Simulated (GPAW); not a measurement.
# 1T-SbSBr monolayer in an electric field, part 2 of 2

Wanted: the out-of-plane polarisability of 1T-SbSBr monolayer.

GPAW 26.7.0; GPAW, PAW setups; layer in a repeated cell with vacuum, relaxation of atoms and in-plane cell (the session's first sound run).

So far. Step 9 (Field on): The dipole is now 0.0850 e Å, against 0.0080 in the run without a field.

### Step 10. Field on

Level of this step: GPAW, PAW setups; slab in vacuum (GPAW).

run.py reads:

```python
import json
import numpy as np
from ase import Atoms
from gpaw import GPAW, PW
from gpaw.external import ConstantElectricField

slab = Atoms(
    ['Br', 'Sb', 'S'],
    positions=[
        [1.99355, 1.15097, 7.00000],
        [-0.00000, 0.00000, 8.93299],
        [-0.00000, 2.30195, 10.31242]],
    cell=[[3.98708, -0.0, 0.0], [-1.99355, 3.45292, 0.0], [0.0, 0.0, 17.3124]],
    pbc=[True, True, False])

slab.calc = GPAW(mode=PW(400), xc='PBE', kpts={'size': (9, 9, 1), 'gamma': True},
                 occupations={'name': 'fermi-dirac', 'width': 0.05}, nbands='160%',
                 convergence={'density': 1e-05}, maxiter=200,
                 poissonsolver={'dipolelayer': 'xy'},
                 external=ConstantElectricField(0.3, [0, 0, 1]),
                 symmetry={'tolerance': 1e-3}, txt='slab.txt')
result = {}
energy = slab.get_potential_energy()
fermi = slab.calc.get_fermi_level()
v = slab.calc.get_electrostatic_potential().mean((0, 1)) - fermi
n = slab.calc.get_pseudo_density().mean((0, 1))
L = slab.cell[2, 2]
z = np.arange(len(v)) * L / len(v)
low, high = slab.positions[:, 2].min(), slab.positions[:, 2].max()
below, above = np.interp([low - 4.8, high + 4.8], z, v)
slopes = [np.interp(x, z, np.gradient(v, z)) for x in (low - 4.8, high + 4.8)]
eps = np.array([[slab.calc.get_eigenvalues(k, s) for k in range(len(slab.calc.get_ibz_k_points()))]
                for s in range(slab.calc.get_number_of_spins())]) - fermi
top, bottom = eps[eps < 0].max(), eps[eps > 0].min()
dipole = slab.get_dipole_moment()[2]
print(f'energy {energy:.4f} eV, Fermi level {fermi:.4f} eV, dipole {dipole:.5f} e A')
print(f'potential 4.8 A off the faces, from the Fermi level: lower {below:.4f} eV, upper {above:.4f} eV')
print(f'slope of the potential there: lower {slopes[0]:.5f}, upper {slopes[1]:.5f} eV/A')
print(f'nearest levels on the mesh: {top:.4f} and {bottom:.4f} eV')
print('magnetic moment', round(slab.get_magnetic_moment(), 3))
result.update(energy=energy, fermi=fermi, dipole=dipole, below=below, above=above, slopes=slopes, edges=[top, bottom],
              z=z.tolist(), v=v.tolist(), n=n.tolist(), positions=slab.positions.tolist(),
              forces=slab.get_forces(apply_constraint=False).tolist(), moments=slab.get_magnetic_moments().tolist())
json.dump(result, open('result.json', 'w'))
```

Launch:

```console
$ OMP_NUM_THREADS=1 OPENBLAS_NUM_THREADS=1 python run.py
```

Output:

```text
energy -11.1970 eV, Fermi level -1.9847 eV, dipole 0.12338 e A
potential 4.8 A off the faces, from the Fermi level: lower 6.2791 eV, upper 4.6574 eV
slope of the potential there: lower -0.00009, upper 0.00006 eV/A
nearest levels on the mesh: -0.7212 and 0.6217 eV
magnetic moment 0.0
```

Elapsed: 93 s, on 1 thread of Arm Neoverse N1, shared host; peak memory 0.29 GiB.

The electrostatic potential energy of an electron (without an applied field's), less the Fermi level, planar mean by z:

z (Å), electrostatic potential energy of an electron (without an applied field's), less the Fermi level, planar mean (eV) and a bar from the least value:
```
      0.0        5.5 #############################
      0.5        6.3 ##############################
      1.0        6.3 ##############################
      1.5        6.3 ##############################
      2.0        6.3 ##############################
      2.5        6.3 ##############################
      3.0        6.3 ##############################
      3.5        6.3 ##############################
      4.0        6.3 ##############################
      4.5        6.3 ##############################
      5.0        6.2 ##############################
      5.5        5.9 #############################
      6.0        4.5 ############################
      6.5       -1.3 ###################
      7.0       -9.6 ########
      7.5       -3.1 #################
      8.0       -0.8 ####################
      8.5       -8.4 #########
      9.0      -15.2 
      9.5       -7.6 ###########
     10.0       -8.6 #########
     10.5       -9.2 ########
     11.0        0.8 ######################
     11.5        3.8 ###########################
     12.0        4.5 ###########################
     12.5        4.6 ############################
     13.0        4.7 ############################
     13.5        4.7 ############################
     14.0        4.7 ############################
     14.5        4.7 ############################
     15.0        4.7 ############################
     15.5        4.7 ############################
     16.0        4.7 ############################
     16.5        4.7 ############################
     17.0        4.8 ############################
```

The dipole is now 0.123 e Å, against 0.0080 in the run without a field.

### Step 11. The series

The members are put on one axis.

This step: induced dipole against applied field (GPAW 26.7.0).

Dipole along the normal against field:

| field (V/Å) | dipole along the normal (e·Å) |
| --- | --- |
| -0.200 | -0.0687 |
| -0.100 | -0.0303 |
| -0.050 | -0.0110 |
| 0.000 | 0.00800 |
| 0.050 | 0.0274 |
| 0.100 | 0.0466 |
| 0.200 | 0.0850 |
| 0.300 | 0.123 |

### Step 12. A changed run

One more run, with changed settings.

This step: GPAW, PAW setups; slab in vacuum (GPAW 26.7.0).

run.py, as its differences from that of step 10:

```diff
@@ -4,3 +4,2 @@
 from gpaw import GPAW, PW
-from gpaw.external import ConstantElectricField
 
@@ -16,6 +15,5 @@
 slab.calc = GPAW(mode=PW(400), xc='PBE', kpts={'size': (9, 9, 1), 'gamma': True},
-                 occupations={'name': 'fermi-dirac', 'width': 0.05}, nbands='160%',
-                 convergence={'density': 1e-05}, maxiter=200,
+                 occupations={'name': 'fermi-dirac', 'width': 0.05}, nbands='80%',
+                 convergence={'density': 1e-05}, maxiter=75,
                  poissonsolver={'dipolelayer': 'xy'},
-                 external=ConstantElectricField(0.3, [0, 0, 1]),
                  symmetry={'tolerance': 1e-3}, txt='slab.txt')
```

Output:

```text
ValueError: Too few bands!  Electrons: 28.0, bands: 80%
```

Run time: 1.4 s. Hardware: 1 thread; peak memory 0.1 GiB.

The input was rejected at the start.

The program's message: “ValueError: Too few bands! Electrons: 28.0, bands: 80%”

The change that led to it: nbands = "80 % of the filled bands".

### Step 13. What came out

```yaml
work_function_upper_and_lower_face_fermi_level_placed_in_the_gap_by_the_smearing: 5.413 and 5.521 eV
ionisation_energy_from_the_upper_face_highest_filled_level_on_the_mesh: 6.14 eV
electron_affinity_from_the_upper_face_lowest_empty_kohn_sham_level_on_the_mesh: 4.78 eV
dipole_along_the_normal: 0.00800 e Å
induced_dipole_per_field: 0.384 e Å per V/Å
out_of_plane_polarisability_per_area_alpha_eps_0_a: 5.05 Å
```

**Reading.** The field induces 0.384 e Å per V/Å, a polarisable thickness α/(ε0 A) of 5.05 Å beside 3.31 Å between the outermost nuclei. A perfect conductor would give the distance between its two image planes; a dielectric of thickness t gives t(1 - 1/ε). The two faces differ by 0.11 eV, the step that the slab's dipole makes (e p/(ε0 A) gives 0.11 eV), so the dipole layer is needed. The levels nearest the Fermi level on the mesh lie 1.36 eV apart, so the slab is gapped there: the smearing puts the Fermi level inside the gap, and from either face the ionisation energy is the work function plus 0.73 eV. Both are Kohn-Sham levels on the mesh, and semilocal gaps are too small, so the affinity tends to come out too large and the ionisation energy too small. The induced dipole is linear in the field over this range. With elements this heavy, spin-orbit coupling can move band edges by tenths of an eV. The relaxation of atoms and cell ran in a fully periodic cell without the dipole layer, so the atoms of this polar layer felt a small spurious field. The layer's cell and atoms come from the relaxation; spin-orbit coupling and temperature are left out.

[Logs are printed without paths, hosts, clocks, repeated set-up lines and the standing remarks that a program may print on its own settings, such as how far it seeks lower states.]

[Hosts, paths, dates, database ids (printed as entryN), source tags and the programs' standing remarks are cut or masked in the printed files.]
